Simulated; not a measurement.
**RbH (model cell, started as wurtzite): phonons and vibrational spectra**

Aim: the phonons of RbH (model cell, started as wurtzite) at a cell relaxed beforehand at this level. After the zone centre comes a 2×2×2 q mesh on a 6×6×4 k mesh.

Program: an electronic-structure code. Level of theory: DFT PBEsol, scalar-relativistic, plane waves, PAW. Results are calculated unless marked as measured.

The structure was built from a prototype and need not be the compound's stable phase.

### 1. Starting point

The structure is hexagonal, space group P6_3/mmc (No. 194). The conventional cell has a = 4.955 Å, b = 4.955 Å, c = 5.890 Å, α = 90.00°, β = 90.00°, γ = 120.00°. Rb has 5 H at 2.86 to 2.94 Å nearest. H has 5 Rb at 2.86 to 2.94 Å nearest. Farther neighbours are not listed.

### 2. Linear response at the zone centre

The cell comes from relaxations at this level that are not shown. The zone centre comes first: it holds the modes that light can see, as far as symmetry allows. The response to a homogeneous field gives the Born charges and the dielectric tensor, and its change with displacement the Raman tensors.

File input.yaml:

```yaml
crystal:
  lattice:
    - [4.9545800131, 0.0, 0.0]
    - [-2.4772900065, 4.2907921565, 0.0]
    - [0.0, 0.0, 5.8899644473]
  atoms:
    - { symbol: Rb, position: [0.3333333333, 0.6666666667, -0.0625] }
    - { symbol: Rb, position: [0.6666666667, 0.3333333333, 0.4375] }
    - { symbol: H, position: [0.3333333333, 0.6666666667, 0.4375] }
    - { symbol: H, position: [0.6666666667, 0.3333333333, 0.9375] }
kpoints:
  mp_grid: { grid: [6, 6, 4] }
hamiltonian:
  xc: pbesol
scf:
  occupations: { method: fixed }
output:
  eigenvalues: true
phonons:
  method: dfpt
  dielectric: true
  rigid_motions: translations
  raman: true
```

On the command line:

```console
$ dft run input.yaml --threads 4 --pin off --max-ram 7168MiB --backend cpu --events-out ev --progress --plain --runs-dir out
```

Numbers of over 12 decimals in the logs are rounded to 6 here.

Output:

```text
Engine: dft, x86_64-unknown-linux-gnu
Pseudopotentials: kind: paw
Pseudopotential: Rb, paw, valence charge 9, recommended cutoff 420 eV (normal), Rb.paw
Pseudopotential: H, paw, valence charge 1, recommended cutoff 420 eV (normal), H.paw
Functional definition: PBEsol
  exchange = pbesol_x
  correlation = pbesol_c
Crystal: 4 atoms, lattice volume = 125.215 Å³
Basis set: ecut = 420 eV, 2449 PW (Γ), exchange–correlation on 72×72×80 points (8 copies of the dense FFT grid, shifted against one another)
Bands: 14, of which v1, the nominal top of the filled ones, is band 10 counted from 1 (9 counted from 0)
Symmetry: 24 space group operations
k-points: 47 of 144 (irreducible under 2 space group operations, time reversal used)
Non-local potential: Rb, projectors of the file, l = 0: 3, l = 1: 2, l = 2: 2
Non-local potential: H, projectors of the file, l = 0: 2, l = 1: 1
PAW form: soft (Blöchl's): semilocal exchange-correlation on the pseudo side does not see the compensation charge
PAW frozen core: Rb, regenerated for the run's functional, and the local potential with it (the file was generated under x = pbe(κ = 0.804, μ = 0.219515), c = pbe(β = 0.066725))
PAW one-centre angular grid: Rb, 110 points (default); XC on 64 Gauss nodes
PAW one-centre angular grid: H, 110 points (default); XC on 64 Gauss nodes
Initial density: superposition of atomic densities (neutral atoms: chi_scale 0, normalization atom), corrected by the library's trained network
Initial wavefunctions: pseudopotential atomic-orbital guess
Functional: x = pbesol(κ = 0.804, μ = 0.123457), c = pbesol(β = 0.046)
SCF iter   1: F=—  HF=-6465.804995 eV  |F-HF|=—  |Δ(HF+E_count)|=         —  Δρ=3.81e-3  dr2=1.70e-2  ethr=1.77e-3  ⟨swp⟩=5.7  Hψ=3362  notcnv=0  defer=86
preconditioner: auto → Resta (q_TF=auto, 2.010 Å⁻¹)  ε∞=2.1  [insulator: Δε(μ)=2.977 eV  Ē_g=12.447 eV  n_scr=20 (ndim 8)  ℏωp=13.3 eV  f_vac=0.157  ε∞_Penn≈2.1]
SCF iter   2: F=—  HF=-6465.801823 eV  |F-HF|=—  |Δ(HF+E_count)|=   3.17e-3  Δρ=1.20e-3  dr2=1.69e-3  ethr=8.49e-5  ⟨swp⟩=2.1  Hψ=1210  notcnv=0  defer=93
SCF iter   3: F=—  HF=-6465.802275 eV  |F-HF|=—  |Δ(HF+E_count)|=   4.53e-4  Δρ=2.00e-4  dr2=8.88e-5  ethr=8.47e-6  ⟨swp⟩=3.0  Hψ=937  notcnv=0  defer=93
SCF iter   4: F=—  HF=-6465.802596 eV  |F-HF|=—  |Δ(HF+E_count)|=   3.21e-4  Δρ=5.62e-5  dr2=8.41e-6  ethr=4.44e-7  ⟨swp⟩=3.0  Hψ=1220  notcnv=0  defer=93
SCF iter   5: F=—  HF=-6465.802609 eV  |F-HF|=—  |Δ(HF+E_count)|=   1.29e-5  Δρ=1.12e-5  dr2=1.91e-7  ethr=4.21e-8  ⟨swp⟩=2.1  Hψ=1118  notcnv=0  defer=80
SCF iter   6: F=—  HF=-6465.802610 eV  |F-HF|=—  |Δ(HF+E_count)|=   1.01e-6  Δρ=4.79e-6  dr2=6.34e-8  ethr=9.57e-10  ⟨swp⟩=2.2  Hψ=1046  notcnv=0  defer=18
SCF iter   7: F=—  HF=-6465.802610 eV  |F-HF|=—  |Δ(HF+E_count)|=   1.05e-7  Δρ=4.81e-7  dr2=5.85e-10  ethr=3.17e-10  ⟨swp⟩=2.2  Hψ=1011  notcnv=0  defer=19
SCF iter   8: F=-6465.802610 eV  HF=-6465.802610 eV  |F-HF|=2.00e-11  |Δ(HF+E_count)|=   1.73e-9  Δρ=7.10e-8  dr2=2.94e-12  ethr=1.00e-12  ⟨swp⟩=11.0  Hψ=5142  notcnv=0
SCF 1 converged in 8 iterations: F = -6465.802610 eV  dr2 = 2.94e-12
  greatest PAW one-centre occupation: 0.974 electrons in one spin orbital (limit 2), on the Rb atom at site 1 (counted from 0), in its partial waves of l = 0
DFPT response loops at Γ: preconditioner auto → none (the input reference at scf.mixing.eps_inf says where Resta's filter doesn't serve); β = 0.50; Broyden in place of MSR1
── the response to a field inside a basis, on 8×8×6 k-points: an SCF that follows is theirs, and a resumed run solves both again ──
Bands: 11, of which v1, the nominal top of the filled ones, is band 10 counted from 1 (9 counted from 0)
k-points: 60 of 384 (irreducible under 8 space group operations)
Initial density: handed on by an earlier stage of this run
Initial wavefunctions: pseudopotential atomic-orbital guess (no wavefunctions were taken with the density)
Eigensolver: Dense (60 Hₖ)
SCF iter   1: F=—  HF=-6465.801667 eV  |F-HF|=—  |Δ(HF+E_count)|=         —  Δρ=1.35e-4  dr2=4.44e-6  ethr=1.00e-1
preconditioner: auto → Resta (q_TF=auto, 2.010 Å⁻¹)  ε∞=2.4  [insulator: Δε(μ)=3.202 eV  Ē_g=11.242 eV  n_scr=20 (ndim 8)  ℏωp=13.3 eV  f_vac=0.163  ε∞_Penn≈2.4]
SCF iter   2: F=—  HF=-6465.801671 eV  |F-HF|=—  |Δ(HF+E_count)|=   4.55e-6  Δρ=6.88e-5  dr2=1.11e-6  ethr=2.22e-8
SCF iter   3: F=—  HF=-6465.801673 eV  |F-HF|=—  |Δ(HF+E_count)|=   1.90e-6  Δρ=4.59e-6  dr2=9.32e-9  ethr=5.56e-9
SCF iter   4: F=—  HF=-6465.801673 eV  |F-HF|=—  |Δ(HF+E_count)|=   9.53e-9  Δρ=3.37e-7  dr2=1.23e-10  ethr=4.66e-11
SCF iter   5: F=-6465.801673 eV  HF=-6465.801673 eV  |F-HF|=2.27e-11  |Δ(HF+E_count)|=  2.37e-10  Δρ=7.67e-8  dr2=1.00e-11  ethr=1.00e-12
SCF 1 converged in 5 iterations: F = -6465.801673 eV  dr2 = 1.00e-11
DFPT response loops at Γ: mixed as the last ones told, above
DFPT response loops at Γ: mixed as the last ones told, above
SCF converged after 8 iterations
Free energy (F): -6465.802610 eV
Harris-Foulkes:  -6465.802610 eV  (|F-HF|=2.00e-11)
Internal energy: -6465.802610 eV  (E = F + TS)
E sigma→0 (E₀):  -6465.802610 eV
Fermi energy:    1.378819 eV
--- Per-component energies (eV) ---
  E_band       = -199.906166
  E_kinetic    = 410.857467
  E_local      = -1266.944569  (includes V_loc(G=0)·N_el)
  E_nonlocal   = 352.062671
  E_hartree    = 338.116592
  E_xc         = -275.739059
  E_vxc        = -294.930105  (∫ρ·V_xc dr)
  E_paw        = -5139.252314  (= ΣΔE_a)
  E_vpaw       = -77.182719  (= ΣTr[D̂ρ^β])
  E_aug_tail   = -0.002093  (compensation charges beyond the density's cutoff)
  E_ewald      = -885.148646
  E_core_change = 0.247341  (= ΣΔE_core)
  E_smearing   = -0.000000  (= −TS)
  E_closure    = 0.000000  (closes the sum)
  Σ components = -6465.802610   (vs F -6465.802610, Δ=0.00e0)
--- Band table (eV; the first three rows and the last of 47) ---
  k-point 0: bands = [... 6 lower, -8.6344, -8.5130, -0.2673, 0.8351, 6.4102, 6.9527, 6.9527, 7.0089]
  k-point 1: bands = [... 6 lower, -8.6574, -8.6000, 0.0375, 0.8701, 6.3791, 6.4362, 6.7411, 6.7411]
  k-point 2: bands = [... 6 lower, -8.7131, -8.7131, 0.6319, 0.6319, 6.1337, 6.1337, 6.7846, 6.7846]
  k-point 46: bands = [... 6 lower, -8.6680, -8.5801, 0.9347, 1.2139, 4.7189, 5.4697, 6.6986, 6.8047]
--- Phonons (Γ-DFPT): 4 representative perturbations + reference, on 47 of 144 k-points (Σ response iterations 12) ---
  k mesh reduced under 2 symmetry operations, with k and −k counted as one. Each operation leaves every solved perturbation unchanged. A smaller set is not considered because the run solves the response to a homogeneous field
  ASR residual: 8.159e-5 → 0.000e0 eV/Å²; symmetrization residual: 3.404e-7 eV/Å²
  ASR residual per site (eV/Å²): 8.16e-5 8.16e-5 1.01e-5 1.01e-5
  Γ frequencies (cm⁻¹): 0.00 0.00 0.00 54.74 54.74 86.35 440.18 513.37 513.37 524.40 524.40 567.75
  ε∞ (high-frequency dielectric tensor):
        2.501402     0.000000    -0.000000
        0.000000     2.501402     0.000000
       -0.000000     0.000000     2.609924
  ε⁰ (static dielectric tensor: ions relaxed, cell fixed):
        5.029597     0.000000    -0.000000
        0.000000     5.029597    -0.000000
       -0.000000    -0.000000     6.938045
  ε⁰ − ε∞ (ionic part):
        2.528194     0.000000    -0.000000
        0.000000     2.528194    -0.000000
       -0.000000    -0.000000     4.328121
  softest optical mode at Γ: 54.74 cm⁻¹; the repairs (sum rule, projections) moved no ω² at Γ by more than (1.95 cm⁻¹)²
  Born effective charges Z* (e; rows j = field, columns β = displacement):
    site 0:
         0.91902    0.00000   -0.00000
         0.00000    0.91902   -0.00000
        -0.00000   -0.00000    1.03103
    site 1:
         0.91902    0.00000   -0.00000
         0.00000    0.91902   -0.00000
        -0.00000   -0.00000    1.03103
    site 2:
        -0.91902   -0.00000    0.00000
        -0.00000   -0.91902    0.00000
         0.00000    0.00000   -1.03103
    site 3:
        -0.91902   -0.00000    0.00000
        -0.00000   -0.91902    0.00000
         0.00000    0.00000   -1.03103
  Z* charge neutrality: 2.033e-3 e pre-enforcement
  solved inside a basis spanned on kpoints, on 8×8×6 k-points: ε∞ is read to err by 5.3e-3, Z* by 1.0e-2 e (field_mesh: kpoints solves on kpoints); Z* is corrected for what the basis lacks
  Raman tensors (in the event stream and the table raman_tensors.tsv): an entry may err by 5.9e-3 Å², one of the second-order susceptibility by 5.6e-20 pm/V (basis, points and sum rule); their sum over the sites missed zero by 8.882e-16 Å² ahead of its enforcement
  optical modes at Γ without the LO–TO term, one row a degenerate level:
      ω (cm⁻¹)  modes    IR ((D/Å)²/amu)  static Raman (Å⁴/amu)  depolarisation
         54.74      2             0.0000                 0.3493           0.750
         86.35      1             0.0000                 0.0000               —
        440.18      1            49.2339                 0.0000               —
        513.37      2            78.2356                 0.0000               —
        524.40      2             0.0000                59.8480           0.750
        567.75      1             0.0000                 0.0000               —
  optical modes at Γ + LO–TO along q̂ = [1.0000, 0.0000, 0.0000]:
      ω (cm⁻¹)  modes    IR ((D/Å)²/amu)  static Raman (Å⁴/amu)  depolarisation
         54.74      2             0.0000                 0.3493           0.750
         86.35      1             0.0000                 0.0000               —
        440.18      1            49.2339                 0.0000               —
        513.37      1            39.1178                 0.0000               —
        524.40      2             0.0000                59.8480           0.750
        567.75      1             0.0000                 0.0000               —
        727.96      1            39.1178                 0.0000               —
  optical modes at Γ + LO–TO along q̂ = [0.0000, 1.0000, 0.0000]:
      ω (cm⁻¹)  modes    IR ((D/Å)²/amu)  static Raman (Å⁴/amu)  depolarisation
         54.74      2             0.0000                 0.3493           0.750
         86.35      1             0.0000                 0.0000               —
        440.18      1            49.2339                 0.0000               —
        513.37      1            39.1178                 0.0000               —
        524.40      2             0.0000                59.8480           0.750
        567.75      1             0.0000                 0.0000               —
        727.96      1            39.1178                 0.0000               —
  optical modes at Γ + LO–TO along q̂ = [0.0000, 0.0000, 1.0000]:
      ω (cm⁻¹)  modes    IR ((D/Å)²/amu)  static Raman (Å⁴/amu)  depolarisation
         54.74      2             0.0000                 0.3493           0.750
         86.35      1             0.0000                 0.0000               —
        513.37      2            78.2356                 0.0000               —
        524.40      2             0.0000                59.8480           0.750
        567.75      1             0.0000                 0.0000               —
        717.69      1            49.2339                 0.0000               —
```

Wall time 64 s (4 threads of Intel Xeon Platinum 8488C (Sapphire Rapids), shared host); peak memory 1.1 GiB; 4 min of CPU time.

This step gave:

```yaml
gap_on_the_k_mesh: 3.152 eV
volume_per_atom: 31.30 Å³
sum_rule_residual_before_enforcement: 8.16e-5 eV/Å²
miss_of_the_charge_sum_rule: 0.002033 e
estimated_error_of_the_dielectric_tensor: 0.005291
estimated_error_of_the_born_charges: 0.01031 e
point_group: 6/mmm
highest_optical_mode_at_the_zone_centre_no_lo_to_term: 567.8 cm⁻¹
lowest_optical_zone_centre_mode: 54.74 cm⁻¹
mean_high_frequency_dielectric_constant: 2.538
largest_born_charge_third_of_the_trace: 0.9563 e
mean_static_dielectric_constant: 5.666
top_of_the_zone_centre_spectrum_with_the_field: 728.0 cm⁻¹
```

Without the LO-TO term. Patterns of degenerate modes are one choice out of their space. The modes at Γ (shares of kinetic energy by element, %):

| mode | frequency (cm⁻¹) | symmetry | Rb % | H % |
| --- | --- | --- | --- | --- |
| 1 | 0.0 | acoustic | 99 | 1 |
| 2 | 0.0 | acoustic | 99 | 1 |
| 3 | 0.0 | acoustic | 99 | 1 |
| 4 | 54.7 | E2g | 99 | 1 |
| 5 | 54.7 | E2g | 99 | 1 |
| 6 | 86.3 | B1g | 100 | 0 |
| 7 | 440.2 | A2u | 1 | 99 |
| 8 | 513.4 | E1u | 1 | 99 |
| 9 | 513.4 | E1u | 1 | 99 |
| 10 | 524.4 | E2g | 1 | 99 |
| 11 | 524.4 | E2g | 1 | 99 |
| 12 | 567.8 | B1g | 0 | 100 |

Displacements in mode 4 (54.7 cm⁻¹), the largest set to 1:
```
Rb1 -0.51 -1.00  0.00
Rb2  0.51  1.00  0.00
H3   0.34  0.67  0.00
H4  -0.34 -0.67  0.00
```

Displacements in mode 7 (440.2 cm⁻¹), the largest set to 1:
```
Rb1  0.00  0.00 -0.01
Rb2  0.00  0.00 -0.01
H3   0.00  0.00  1.00
H4   0.00  0.00  1.00
```

Optical modes at the zone centre, without and with the macroscopic field of the longitudinal modes; each column is sorted by frequency, so a row need not hold one and the same mode. Modes with and without the field, by row:

| rank among optical modes | no field (cm⁻¹) | q along (1, 0, 0) (cm⁻¹) | q along (0, 0, 1) (cm⁻¹) |
| --- | --- | --- | --- |
| 1 | 54.7 | 54.7 | 54.7 |
| 2 | 54.7 | 54.7 | 54.7 |
| 3 | 86.3 | 86.3 | 86.3 |
| 4 | 440.2 | 440.2 | 513.4 |
| 5 | 513.4 | 513.4 | 513.4 |
| 6 | 513.4 | 524.4 | 524.4 |
| 7 | 524.4 | 524.4 | 524.4 |
| 8 | 524.4 | 567.8 | 567.8 |
| 9 | 567.8 | 728 | 717.7 |

Born charge (rows field, columns displacement) (e), principal values of the symmetric part by kind of site:

| atom | atoms with these values | low | middle | high | mean |
| --- | --- | --- | --- | --- | --- |
| Rb1 | 2 | 0.92 | 0.92 | 1.03 | 0.96 |
| H3 | 2 | -1.03 | -0.92 | -0.92 | -0.96 |

In full for H3:

```
-0.92  0.00  0.00
 0.00 -0.92  0.00
 0.00  0.00 -1.03
```

High-frequency dielectric tensor:

```
2.50 0.00 0.00
0.00 2.50 0.00
0.00 0.00 2.61
```

Static dielectric tensor (ions relaxed, fixed cell):

```
5.03 0.00 0.00
0.00 5.03 0.00
0.00 0.00 6.94
```

Transverse modes. Infrared lines, with heights relative to the strongest:

| position (cm⁻¹) | label | relative intensity |
| --- | --- | --- |
| 55 | E2g | 0.0 |
| 86 | B1g | 0.0 |
| 440 | A2u | 63 |
| 513 | E1u | 100 |
| 524 | E2g | 0.0 |
| 568 | B1g | 0.0 |

Activity x (w_L - w)^4 (n + 1)/w, 532 nm, 300 K; modes without the macroscopic field alone. Raman lines, with heights relative to the strongest:

| position (cm⁻¹) | label | relative intensity |
| --- | --- | --- |
| 55 | E2g | 25 |
| 86 | B1g | 0.0 |
| 440 | A2u | 0.0 |
| 513 | E1u | 0.0 |
| 524 | E2g | 100 |
| 568 | B1g | 0.0 |

Before it was imposed, the acoustic sum rule was missed by 8.2e-5 eV/Å² and the charge sum rule by 0.0020 e. Small misses are needed for a sound result but don't prove that mesh and cutoff are converged. The lowest optical mode is real, 54.7 cm⁻¹.

(Part 1 of 2 ends here.)

[Logs are printed without paths, hosts, clocks, repeated set-up lines and the standing remarks that a program may print on its own settings, such as how far it seeks lower states.]

[Hosts, paths, dates, database ids (printed as entryN), source tags and the programs' standing remarks are cut or masked in the printed files.]
